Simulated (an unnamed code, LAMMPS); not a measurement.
# Liquid K2Si2O5 at 1350 K (126 atoms): from LDA to hybrid functionals, part 2 of 3

Aim: see how levels and forces of liquid K2Si2O5 at 1350 K (126 atoms) change from semilocal to hybrid functionals, and at what cost.

unnamed code; Kohn-Sham DFT, PBE, PAW (set soft_2), plane waves.

The cell: 28 K, 70 O and 28 Si. The network of bonds at the start is that of the classical potential that made the cell. The Brillouin zone is sampled at Γ only, in a cell whose shortest periodic width is 13 Å.

So far. Step 3 (Plane-wave single point): The r.m.s. force component of 2.4 eV/Å and the pressure of 2.6 GPa set the scale for the differences below.

## 4. Functional HSE06

HSE06 mixes in a quarter of exact exchange at short range, which counters self-interaction, at a higher cost.

This step: Kohn-Sham DFT, HSE06, PAW (set soft_2), plane waves (unnamed code).

The input, input.yaml:

```yaml
crystal:
  lattice:
    - [13.1792, 0.0, 0.0]
    - [0.0, 13.1792, 0.0]
    - [0.0, 0.0, 13.1792]
  atoms:
    [... the 126 atom lines of step 3 ...]
kpoints:
  mp_grid: { grid: [1, 1, 1] }
hamiltonian:
  xc: hse06
scf:
  occupations: { method: fermi_dirac, width: 0.116 }
output:
  forces: true
  stress: true
  populations: true
  dos:
    method: { smearing: { sigma: 0.08 } }
    de: 0.1
    projected: { site_lists: { K: [K], O: [O], Si: [Si] } }
  eigenvalues: true
```

Command:

```sh
> dft run input.yaml --threads 6 --pin off --max-ram 102400MiB --backend cuda --events-out ev --progress --plain --runs-dir out
```

The log of the run:

```text
Warning: output.stress: scf.convergence.dr2_threshold = 1e-7 eV (the SCF's general default) is looser than the 1.6e-9 eV advised for a printed stress (1e-10 eV for each atom of the cell: 126, of which 16 are counted). What an SCF threshold leaves in a stress goes as its square root, and in the free energy as the threshold itself, and one threshold admits the most on a small cell: [...]
Warning: output.stress: scf.exx.energy_threshold = 1e-6 eV is looser than the 1.6e-7 eV advised for a stress under a hybrid functional (1e-8 eV for each atom of the cell: 126, of which 16 are counted). Every SCF of the exchange loop can meet its threshold on dr2 while the loop round them stops early: [...]
[...]
GPU FFT provider: cuFFT
GPU libraries: cuBLAS 13.8.2, cuFFT 12.4.0, cuSOLVER 12.3.4
Crystal: 126 atoms, lattice volume = 2289.113 Å³
Basis set: ecut = 420 eV, 44713 PW (Γ), exchange–correlation on 180×180×180 points (8 copies of the dense FFT grid, shifted against one another)
Bands: 522, of which v1, the nominal top of the filled ones, is band 392 counted from 1 (391 counted from 0)
Symmetry: 1 space group operations
[...]
k-points: 1
[...]
GPU buffer pool allocated for 729000 grid points (all kernels)
[...]
SCF iter   1: F=—  HF=-100677.016533 eV  |F-HF|=—  |Δ(HF+E_count)|=         —  Δρ=2.91e-3  dr2=4.04e-1  ethr=1.77e-3  ⟨swp⟩=14.0  Hψ=3698  notcnv=0  reapply=1
[...]
SCF iter   5: F=—  HF=-100676.973758 eV  |F-HF|=—  |Δ(HF+E_count)|=   9.88e-4  Δρ=2.04e-4  dr2=6.42e-4  ethr=7.98e-8  ⟨swp⟩=5.0  Hψ=1949  notcnv=0
SCF iter   6: F=-100676.974152 eV  HF=-100676.974113 eV  |F-HF|=3.95e-5  |Δ(HF+E_count)|=   3.55e-4  Δρ=9.14e-5  dr2=1.25e-4  ethr=7.98e-8  ⟨swp⟩=4.0  Hψ=1062  notcnv=0
SCF 1 stopped early in 6 iterations: F = -100676.974152 eV  dr2 = 1.25e-4
[...]
GPU FFT provider: cuFFT
GPU libraries: cuBLAS 13.8.2, cuFFT 12.4.0, cuSOLVER 12.3.4
[...]
GPU buffer pool allocated for 729000 grid points (all kernels)
[...]
Exchange kernel: α = 0.2500, screened, ω = 0.2079 Å⁻¹, Wigner–Seitz truncation, v(0) = 1004.8005 eV·Å³, q-mesh 1×1×1, nearest image of the exchange supercell L = 13.18 Å, pair-density grid 64×64×64, without the augmentation charges, whose exchange is taken in its separable form (sized by the pseudopotential files, 90×90×90 at the most)
Frozen-core exchange: fock
SCF iter   1: F=—  HF=-100705.569304 eV  |F-HF|=—  |Δ(HF+E_count)|=         —  Δρ=6.13e-3  dr2=1.03e0  ethr=1.59e-7  ⟨swp⟩=16.0  Hψ=4150  notcnv=0  reapply=1
[...]
SCF iter   7: F=—  HF=-100705.456093 eV  |F-HF|=—  |Δ(HF+E_count)|=   1.36e-3  Δρ=7.14e-5  dr2=1.44e-4  ethr=3.42e-8  ⟨swp⟩=5.0  Hψ=1481  notcnv=0
SCF iter   8: F=-100705.456064 eV  HF=-100705.456068 eV  |F-HF|=3.32e-6  |Δ(HF+E_count)|=   2.51e-5  Δρ=2.42e-5  dr2=5.21e-5  ethr=1.27e-8  ⟨swp⟩=4.0  Hψ=1088  notcnv=0
SCF 2 stopped early in 8 iterations: F = -100705.456064 eV  dr2 = 5.21e-5
  Residual-converged pass: ⟨swp⟩=4.0  Hψ=1482  notcnv=0  max |occ|·‖R‖ = 4.3e-6 eV (tolerance 6.7e-6 eV)  dr2=5.25e-5  dr2_onsite=6.68e-7  max |Δocc| = 2.1e-11
[...]
hybrid outer 1: dexx = +2.712e-1 eV, tail = 2.27e-4 eV
GPU FFT provider: cuFFT
GPU libraries: cuBLAS 13.8.2, cuFFT 12.4.0, cuSOLVER 12.3.4
GPU buffer pool allocated for 729000 grid points (all kernels)
[...]
Frozen-core exchange: fock
SCF iter   1: F=—  HF=-100705.453780 eV  |F-HF|=—  |Δ(HF+E_count)|=         —  Δρ=5.13e-5  dr2=4.38e-5  ethr=1.45e-7  ⟨swp⟩=18.0  Hψ=2290  notcnv=0  reapply=1
[...]
SCF iter   5: F=-100705.453770 eV  HF=-100705.453770 eV  |F-HF|=4.63e-9  |Δ(HF+E_count)|=   2.88e-9  Δρ=6.86e-7  dr2=1.03e-8  ethr=3.68e-12 (applied; sched 3.13e-12)  ⟨swp⟩=6.0  Hψ=1117  notcnv=0  defer=4
SCF 3 converged in 5 iterations: F = -100705.453770 eV  dr2 = 1.03e-8
[...]
hybrid outer 2: dexx = +3.375e-6 eV, tail = 4.49e-8 eV, Δε = 1.54e-3 eV (about 2.38e-5 eV left of the loop's levels), ΔF = 7.18e-3 eV/Å (tail 5.06e-4)
hybrid SCF converged: 2 outer / 13 inner (+6 warm-up), last move |dexx| = 3.38e-6 eV, tail = 4.49e-8 eV
Stability not checked: this state was not tested for a lower state beside it, because the functional holds exact exchange (a hybrid, or Hartree-Fock), whose exchange loop this test does not read (fock_operator; see scf.lower_state_search)
Free energy (F): -100705.453771 eV
Frozen-core exchange: fock
[...]
Internal energy: -100705.453623 eV  (E = F + TS)
E sigma→0 (E₀):  -100705.453697 eV
Entropy (-TS):   -0.000148 eV (-0.001 meV/atom)
Fermi energy:    4.534945 eV
[...]
Σ components = -100705.453771   (vs F -100705.453771, Δ=-1.46e-11)
--- Forces (eV/Å), atoms counted from 1 ---
  atom   1  K      0.61128848     1.09542045     0.22131627
  atom   2  K     -0.16378148     1.30724719     0.46709791
  atom   3  K      0.95623267    -0.16124465     0.70147721
  atom   4  K     -0.56759010     0.71444472     0.23734847
[...]
atom 126  Si     4.31011146     5.38341472     3.96327332
  max |Σ_I F_I| component: 5.97e-4 eV/Å
--- Stress (GPa, compression-positive) ---
       -0.489856       1.115425      -0.710896
        1.115426      -0.515341      -0.895738
       -0.710896      -0.895739       0.176472
  P = ⅓ Tr σ = -0.2762 GPa (-2.762 kbar)
--- Band table (eV) ---
[...]
--- Löwdin populations: 126 sites ---
  site symbol       q [e]
     0      K      8.1209
     1      K      8.1240
     2      K      8.1492
[...]
125     Si      2.2194
  spilling = 0.010936 (of n_electrons = 784.000000)
```

The job ended after 74 s (1 × NVIDIA H100 80GB HBM3 with 6 threads of AMD EPYC 7R13 (Zen 3), shared host; peak memory 6.7 GiB).

That memory is the host's; the program planned up to 7.2 GiB on the GPU.

The program notes that the exchange threshold is loose for the stress and the SCF threshold is loose for the stress.

Forces differ from the reference by 214 meV/Å r.m.s., 8.9 % of their size; the pressure by -2.9 GPa and the gap by +1.3 eV. It took 74 s and 19 cycles; the reference's time can't be set against it, since the two runs asked for unlike analyses.

Read from the output:

```yaml
free_energy: -100705.4538 eV
free_energy_per_atom: -799.2496 eV/atom
scf_cycles: 19
pressure: -0.2762 GPa
r_m_s_force_component: 2.382 eV/Å
longest_force: 14.72 eV/Å
fermi_energy: 4.535 eV
spacing_of_highest_filled_and_lowest_empty_level: 2.511 eV
spilling_of_the_projection: 0.01094
```

Length of the force by element:

```
element  coordination  atoms  mean length of the force (eV/Å)  spread  least  most
      K           all     28                             1.07   0.576  0.347  2.32
      O           all     70                             3.01    2.31  0.490  12.2
     Si           all     28                             5.54    2.91  0.743  14.7
```

Löwdin charges by element (they lack the spilled electrons, 0.068 e an atom on average):

```
element  coordination  atoms  mean charge (e)  spread  least    most
      K           all     28            0.880  0.0143  0.851   0.919
      O           all     70           -0.923  0.0967  -1.11  -0.805
     Si           all     28             1.73  0.0553   1.61    1.84
```

States in the cell by windows of 1 eV, zero at the Fermi level; the larger projections on atomic orbitals stand beside the total:

```
from (eV)  to (eV)  total   O p  Si p  K s
      -10       -9   23.1  17.4   4.1  0.0
       -9       -8   18.7  14.5   3.0  0.0
       -8       -7   36.0  30.0   3.2  0.2
       -7       -6   62.8  54.5   3.9  0.4
       -6       -5   62.8  56.7   2.6  0.5
       -5       -4   66.2  60.6   2.2  0.6
       -4       -3   53.9  50.4   1.2  0.5
       -3       -2   38.5  36.3   0.8  0.3
       -2       -1   14.8  14.1   0.2  0.1
       -1        1    0.0   0.0   0.0  0.0
        1        2    4.2   0.2   0.0  3.1
        2        3   11.8   0.6   0.3  7.6
        3        4   22.4   1.1   1.9  8.2
        4        5   44.4   1.9   5.1  7.5
```

The curve was stored every 0.10 eV, coarse against its broadening of 0.08 eV, so these counts are rough.

Between -26 and -10 eV lie 351 more states.

The stored curve holds about 728 of the 784 electrons; the rest, give or take the few that broadening carries across the Fermi level, lie in deeper levels below its range.

The levels nearest the highest filled one (over half full), pooled over k-points and spins:

```
level less the highest filled one (eV)  occupation
                                -0.527           2
                                -0.472           2
                                -0.348           2
                                -0.297           2
                               -0.0648           2
                                     0           2
                                  2.51           0
                                  3.09           0
                                  3.35           0
                                  3.62           0
                                  3.72           0
                                  3.93           0
```

## 5. Functional r2SCAN (500 eV)

The meta-GGA r2SCAN uses the kinetic energy density as well as the density and its gradient. Besides, the cutoff goes from 420 to 500 eV.

This step: Kohn-Sham DFT, r2SCAN, PAW (set soft_2), plane waves (unnamed code).

input.yaml, as its differences from that of step 4:

```diff
@@ -10,3 +10,3 @@
 hamiltonian:
-  xc: hse06
+  xc: r2scan
 scf:
```

The log of the run:

```text
[...]
GPU FFT provider: cuFFT
GPU libraries: cuBLAS 13.8.2, cuFFT 12.4.0, cuSOLVER 12.3.4
Crystal: 126 atoms, lattice volume = 2289.113 Å³
Basis set: ecut = 500 eV, 57873 PW (Γ), exchange–correlation on 400×400×400 points (64 copies of the dense FFT grid, shifted against one another)
Bands: 522, of which v1, the nominal top of the filled ones, is band 392 counted from 1 (391 counted from 0)
Symmetry: 1 space group operations
[...]
k-points: 1
[...]
GPU buffer pool allocated for 1000000 grid points (all kernels)
[...]
SCF iter   1: F=—  HF=-100993.386256 eV  |F-HF|=—  |Δ(HF+E_count)|=         —  Δρ=7.34e-3  dr2=1.62e0  dr2_τ=8.11e0  ethr=1.77e-3  ⟨swp⟩=8.0  Hψ=2676  notcnv=0  defer=76
[...]
SCF iter  10: F=—  HF=-100996.137853 eV  |F-HF|=—  |Δ(HF+E_count)|=   8.47e-7  Δρ=2.74e-6  dr2=2.14e-7  dr2_τ=2.11e-8  ethr=1.47e-10  ⟨swp⟩=2.0  Hψ=783  notcnv=0  defer=104
SCF iter  11: F=-100996.137853 eV  HF=-100996.137853 eV  |F-HF|=5.67e-8  |Δ(HF+E_count)|=   2.58e-7  Δρ=1.22e-6  dr2=4.23e-8  dr2_τ=3.53e-9  ethr=1.28e-11  ⟨swp⟩=18.0  Hψ=3300  notcnv=0
SCF 1 converged in 11 iterations: F = -100996.137853 eV  dr2 = 4.23e-8
[...]
SCF converged after 11 iterations
Free energy (F): -100996.137853 eV
[...]
Internal energy: -100996.134031 eV  (E = F + TS)
E sigma→0 (E₀):  -100996.135942 eV
Entropy (-TS):   -0.003822 eV (-0.030 meV/atom)
Fermi energy:    4.851252 eV
[...]
Σ components = -100996.137853   (vs F -100996.137853, Δ=0.00e0)
--- Forces (eV/Å), atoms counted from 1 ---
  atom   1  K      0.62257644     1.19571238     0.22903095
  atom   2  K     -0.13094263     1.29163487     0.47169007
  atom   3  K      0.97763616    -0.17971020     0.68815280
  atom   4  K     -0.58144109     0.71258756     0.25523408
[...]
atom 126  Si     4.31448361     5.37496863     3.99156760
  max |Σ_I F_I| component: 1.94e-4 eV/Å
--- Stress (GPa, compression-positive) ---
       -0.642598       1.090457      -0.699326
        1.090456      -0.665792      -0.954276
       -0.699325      -0.954277       0.082261
  P = ⅓ Tr σ = -0.4087 GPa (-4.087 kbar)
--- Band table (eV) ---
[...]
--- Löwdin populations: 126 sites ---
  site symbol       q [e]
     0      K      8.1242
     1      K      8.1290
     2      K      8.1540
[...]
125     Si      2.2179
  spilling = 0.010947 (of n_electrons = 784.000000)
```

Wall time 7.3 s (1 × NVIDIA H100 80GB HBM3 with 6 threads); peak memory 1.7 GiB; 10 s of CPU time.

That memory is the host's; the program planned up to 7 GiB on the GPU.

Forces differ from the reference by 173 meV/Å r.m.s., 7.2 % of their size; the pressure by -3.0 GPa and the gap by +0.49 eV. It took 7.3 s and 11 cycles; the reference's time can't be set against it, since the two runs asked for unlike analyses.

## 6. Functional LDA

LDA has no gradient correction and tends to overbind.

This step: Kohn-Sham DFT, LDA, PAW (set soft_2), plane waves (unnamed code).

input.yaml, as its differences from that of step 5:

```diff
@@ -10,3 +10,3 @@
 hamiltonian:
-  xc: r2scan
+  xc: lda
 scf:
```

The log of the run:

```text
[...]
GPU FFT provider: cuFFT
GPU libraries: cuBLAS 13.8.2, cuFFT 12.4.0, cuSOLVER 12.3.4
Crystal: 126 atoms, lattice volume = 2289.113 Å³
Basis set: ecut = 420 eV, 44713 PW (Γ)
Bands: 522, of which v1, the nominal top of the filled ones, is band 392 counted from 1 (391 counted from 0)
Symmetry: 1 space group operations
[...]
k-points: 1
[...]
GPU buffer pool allocated for 729000 grid points (all kernels)
[...]
SCF iter   1: F=—  HF=-97907.130217 eV  |F-HF|=—  |Δ(HF+E_count)|=         —  Δρ=1.19e-2  dr2=3.16e0  ethr=1.77e-3  ⟨swp⟩=8.0  Hψ=2696  notcnv=0  defer=75
[...]
SCF iter  11: F=—  HF=-97906.269064 eV  |F-HF|=—  |Δ(HF+E_count)|=   1.28e-7  Δρ=3.08e-6  dr2=2.42e-7  ethr=1.23e-10  ⟨swp⟩=2.0  Hψ=756  notcnv=0  defer=97
SCF iter  12: F=-97906.269064 eV  HF=-97906.269064 eV  |F-HF|=1.49e-8  |Δ(HF+E_count)|=   4.12e-8  Δρ=1.11e-6  dr2=3.75e-8  ethr=1.28e-11  ⟨swp⟩=18.0  Hψ=3092  notcnv=0
SCF 1 converged in 12 iterations: F = -97906.269064 eV  dr2 = 3.75e-8
[...]
SCF converged after 12 iterations
Free energy (F): -97906.269064 eV
[...]
Internal energy: -97906.233212 eV  (E = F + TS)
E sigma→0 (E₀):  -97906.251138 eV
Entropy (-TS):   -0.035852 eV (-0.285 meV/atom)
Fermi energy:    4.408238 eV
[...]
Σ components = -97906.269064   (vs F -97906.269064, Δ=0.00e0)
--- Forces (eV/Å), atoms counted from 1 ---
  atom   1  K      0.43886753     0.97890831     0.09929167
  atom   2  K     -0.11465385     1.27496984     0.26995116
  atom   3  K      0.92256513    -0.19787774     0.62863788
  atom   4  K     -0.41817446     0.73610255     0.32596835
[...]
atom 126  Si     4.22944589     5.23946910     3.88832580
  max |Σ_I F_I| component: 1.25e-4 eV/Å
--- Stress (GPa, compression-positive) ---
       -2.359521       1.055287      -0.561341
        1.055287      -2.492405      -0.851027
       -0.561341      -0.851027      -1.828373
  P = ⅓ Tr σ = -2.2268 GPa (-22.268 kbar)
--- Band table (eV) ---
[...]
--- Löwdin populations: 126 sites ---
  site symbol       q [e]
     0      K      8.1425
     1      K      8.1497
     2      K      8.1752
[...]
125     Si      2.3295
  spilling = 0.011471 (of n_electrons = 784.000000)
```

It took 4.9 s on 1 × NVIDIA H100 80GB HBM3 with 6 threads; peak memory 1.2 GiB; 6.7 s of CPU time.

That memory is the host's; the program planned up to 5.8 GiB on the GPU.

Forces differ from the reference by 202 meV/Å r.m.s., 8.4 % of their size; the pressure by -4.8 GPa and the gap by -0.12 eV.

## 7. Functional PBE0

PBE0 mixes in a quarter of exact exchange at all ranges.

This step: Kohn-Sham DFT, PBE0, PAW (set soft_2), plane waves (unnamed code).

input.yaml, as its differences from that of step 6:

```diff
@@ -10,3 +10,3 @@
 hamiltonian:
-  xc: lda
+  xc: pbe0
 scf:
```

The log of the run:

```text
[...]
GPU FFT provider: cuFFT
GPU libraries: cuBLAS 13.8.2, cuFFT 12.4.0, cuSOLVER 12.3.4
Crystal: 126 atoms, lattice volume = 2289.113 Å³
Basis set: ecut = 420 eV, 44713 PW (Γ), exchange–correlation on 180×180×180 points (8 copies of the dense FFT grid, shifted against one another)
Bands: 522, of which v1, the nominal top of the filled ones, is band 392 counted from 1 (391 counted from 0)
Symmetry: 1 space group operations
[...]
k-points: 1
[...]
GPU buffer pool allocated for 729000 grid points (all kernels)
[...]
SCF iter   1: F=—  HF=-100677.043342 eV  |F-HF|=—  |Δ(HF+E_count)|=         —  Δρ=2.91e-3  dr2=4.04e-1  ethr=1.77e-3  ⟨swp⟩=14.0  Hψ=3698  notcnv=0  reapply=1
[...]
SCF iter   5: F=—  HF=-100677.000593 eV  |F-HF|=—  |Δ(HF+E_count)|=   9.86e-4  Δρ=2.04e-4  dr2=6.42e-4  ethr=7.97e-8  ⟨swp⟩=5.0  Hψ=1950  notcnv=0
SCF iter   6: F=-100677.000987 eV  HF=-100677.000948 eV  |F-HF|=3.97e-5  |Δ(HF+E_count)|=   3.54e-4  Δρ=9.14e-5  dr2=1.25e-4  ethr=7.97e-8  ⟨swp⟩=4.0  Hψ=1061  notcnv=0
SCF 1 stopped early in 6 iterations: F = -100677.000987 eV  dr2 = 1.25e-4
[...]
GPU FFT provider: cuFFT
GPU libraries: cuBLAS 13.8.2, cuFFT 12.4.0, cuSOLVER 12.3.4
[...]
GPU buffer pool allocated for 729000 grid points (all kernels)
[...]
Exchange kernel: α = 0.2500, full range, Wigner–Seitz truncation, v(0) = 5952.7956 eV·Å³, q-mesh 1×1×1, nearest image of the exchange supercell L = 13.18 Å, pair-density grid 64×64×64, without the augmentation charges, whose exchange is taken in its separable form (sized by the pseudopotential files, 90×90×90 at the most)
Frozen-core exchange: fock
SCF iter   1: F=—  HF=-100723.058252 eV  |F-HF|=—  |Δ(HF+E_count)|=         —  Δρ=5.83e-3  dr2=9.25e-1  ethr=1.59e-7  ⟨swp⟩=15.0  Hψ=4151  notcnv=0  reapply=1
[...]
SCF iter   6: F=—  HF=-100723.065709 eV  |F-HF|=—  |Δ(HF+E_count)|=   1.79e-3  Δρ=1.20e-4  dr2=2.97e-4  ethr=1.59e-7  ⟨swp⟩=5.0  Hψ=1332  notcnv=0
SCF iter   7: F=-100723.065629 eV  HF=-100723.065635 eV  |F-HF|=5.71e-6  |Δ(HF+E_count)|=   7.41e-5  Δρ=3.52e-5  dr2=3.25e-5  ethr=3.58e-8  ⟨swp⟩=4.0  Hψ=1192  notcnv=0
SCF 2 stopped early in 7 iterations: F = -100723.065629 eV  dr2 = 3.25e-5
[...]
hybrid outer 1: dexx = +3.676e-1 eV, tail = 2.72e-4 eV
GPU FFT provider: cuFFT
GPU libraries: cuBLAS 13.8.2, cuFFT 12.4.0, cuSOLVER 12.3.4
GPU buffer pool allocated for 729000 grid points (all kernels)
[...]
Frozen-core exchange: fock
SCF iter   1: F=—  HF=-100723.063782 eV  |F-HF|=—  |Δ(HF+E_count)|=         —  Δρ=3.42e-5  dr2=1.74e-5  ethr=1.73e-7  ⟨swp⟩=18.0  Hψ=2325  notcnv=0  reapply=1
[...]
SCF iter   5: F=—  HF=-100723.063786 eV  |F-HF|=—  |Δ(HF+E_count)|=   2.14e-7  Δρ=1.63e-6  dr2=3.57e-8  ethr=4.76e-12  ⟨swp⟩=10.0  Hψ=1697  notcnv=0  defer=19
SCF iter   6: F=-100723.063786 eV  HF=-100723.063786 eV  |F-HF|=3.00e-9  |Δ(HF+E_count)|=   7.96e-9  Δρ=4.47e-7  dr2=4.79e-9  ethr=4.35e-12  ⟨swp⟩=6.0  Hψ=1180  notcnv=0  defer=8
SCF 3 converged in 6 iterations: F = -100723.063786 eV  dr2 = 4.79e-9
[...]
Free energy (F): -100723.063786 eV
Frozen-core exchange: fock
[...]
Internal energy: -100723.063779 eV  (E = F + TS)
E sigma→0 (E₀):  -100723.063783 eV
Entropy (-TS):   -0.000007 eV (-0.000 meV/atom)
Fermi energy:    4.509956 eV
[...]
Σ components = -100723.063786   (vs F -100723.063786, Δ=-1.46e-11)
--- Forces (eV/Å), atoms counted from 1 ---
  atom   1  K      0.60800996     1.10185635     0.22160574
  atom   2  K     -0.16363234     1.30954868     0.46293001
  atom   3  K      0.95810584    -0.16318662     0.70156939
  atom   4  K     -0.56515863     0.71618883     0.24084530
[...]
atom 126  Si     4.30598875     5.37001696     3.95498253
  max |Σ_I F_I| component: 1.15e-4 eV/Å
--- Stress (GPa, compression-positive) ---
       -0.560638       1.115961      -0.712626
        1.115962      -0.582607      -0.890002
       -0.712626      -0.890004       0.105519
  P = ⅓ Tr σ = -0.3459 GPa (-3.459 kbar)
--- Band table (eV) ---
[...]
--- Löwdin populations: 126 sites ---
  site symbol       q [e]
     0      K      8.1208
     1      K      8.1239
     2      K      8.1491
[...]
125     Si      2.2194
  spilling = 0.010931 (of n_electrons = 784.000000)
```

Run time: 76 s. Hardware: 1 × NVIDIA H100 80GB HBM3 with 6 threads; peak memory 6.6 GiB; 5.1 min of CPU time.

That memory is the host's; the program planned up to 7.2 GiB on the GPU.

Forces differ from the reference by 218 meV/Å r.m.s., 9.1 % of their size; the pressure by -3.0 GPa and the gap by +2.1 eV. It took 76 s and 19 cycles; the reference's time can't be set against it, since the two runs asked for unlike analyses.

(Continued in part 3 of 3.)

[Logs are printed without paths, hosts, clocks, repeated set-up lines and the standing remarks that a program may print on its own settings, such as how far it seeks lower states.]

[Hosts, paths, dates, database ids (printed as entryN), source tags and the programs' standing remarks are cut or masked in the printed files.]
